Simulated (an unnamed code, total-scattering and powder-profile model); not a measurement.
# V2NiS3: G(r) from the structure

Space group P-3m1 (no. 164), a = 3.4385 Å, c = 8.8248 Å.

```
site  atom    x    y       z
  1a    Ni    0    0       0
  2d     V  2/3  1/3  0.3199
  1b     S    0    0     1/2
  2d     S  2/3  1/3  0.8385
```

A made-up structure: cell and coordinates come from a PBE relaxation of a made-up starting structure.

Simulated PDF in the usual small-box form: Gaussian pair peaks weighted by bi bj/⟨b⟩² (atomic numbers for X-rays), the baseline −4πρ₀r, resolution damping and a Fourier cut at Qmax. Settings: X-ray weights (bi = Z), Uiso Ni 0.0038, V 0.0046, S 0.0048 Å², Qmax 24 Å⁻¹, Qdamp 0.03 Å⁻¹, Qbroad 0.017 Å⁻¹, δ₂ 2 Å², r up to 12.0 Å.

Q: Where are the maxima of G(r), and which pairs make the first ones?

| maximum (Å) | G (Å⁻²) | heaviest pairs near it |
| --- | --- | --- |
| 2.46 | 7.6 | Ni–S 2.444 Å, 6 per Ni on average; V–S 2.428 to 2.543 Å, 6 per V on average |
| 3.45 | 10.5 | Ni–V 3.451 Å, 6 per Ni on average; V–V 3.438 Å, 6 per V on average; Ni–Ni 3.438 Å, 6 per Ni on average |
| 4.25 | 2.7 | Ni–S 4.219 Å, 6 per Ni on average; V–S 4.209 to 4.277 Å, 7 per V on average |

Weights bi bj/⟨b⟩² an atom pair: Ni–Ni 1.90, Ni–V 1.56, Ni–S 1.08, V–V 1.28, V–S 0.89, S–S 0.62.

Maxima of clear prominence from the shortest distance on, r in Å (G in Å⁻²): 2.46 (7.6), 3.45 (10.5), 4.25 (2.7), 4.88 (0.1), 5.48 (7.8), 5.98 (7.4), 6.89 (-0.9), 7.33 (5.1), 7.70 (3.6), 8.05 (2.1), 8.80 (-0.4), 9.11 (8.5), 10.27 (4.0), 10.59 (3.8), 11.20 (4.7).

Run time: 57 s on 4 threads of Arm Neoverse V1, shared host (unnamed code, cell relaxation, PBE, spin-polarised, V2NiS3, 6 atoms, k-mesh 8×8×3, cutoff 420 eV).

[Logs are printed without paths, hosts, clocks, repeated set-up lines and the standing remarks that a program may print on its own settings, such as how far it seeks lower states.]

[A formula made up here can match a known compound.]
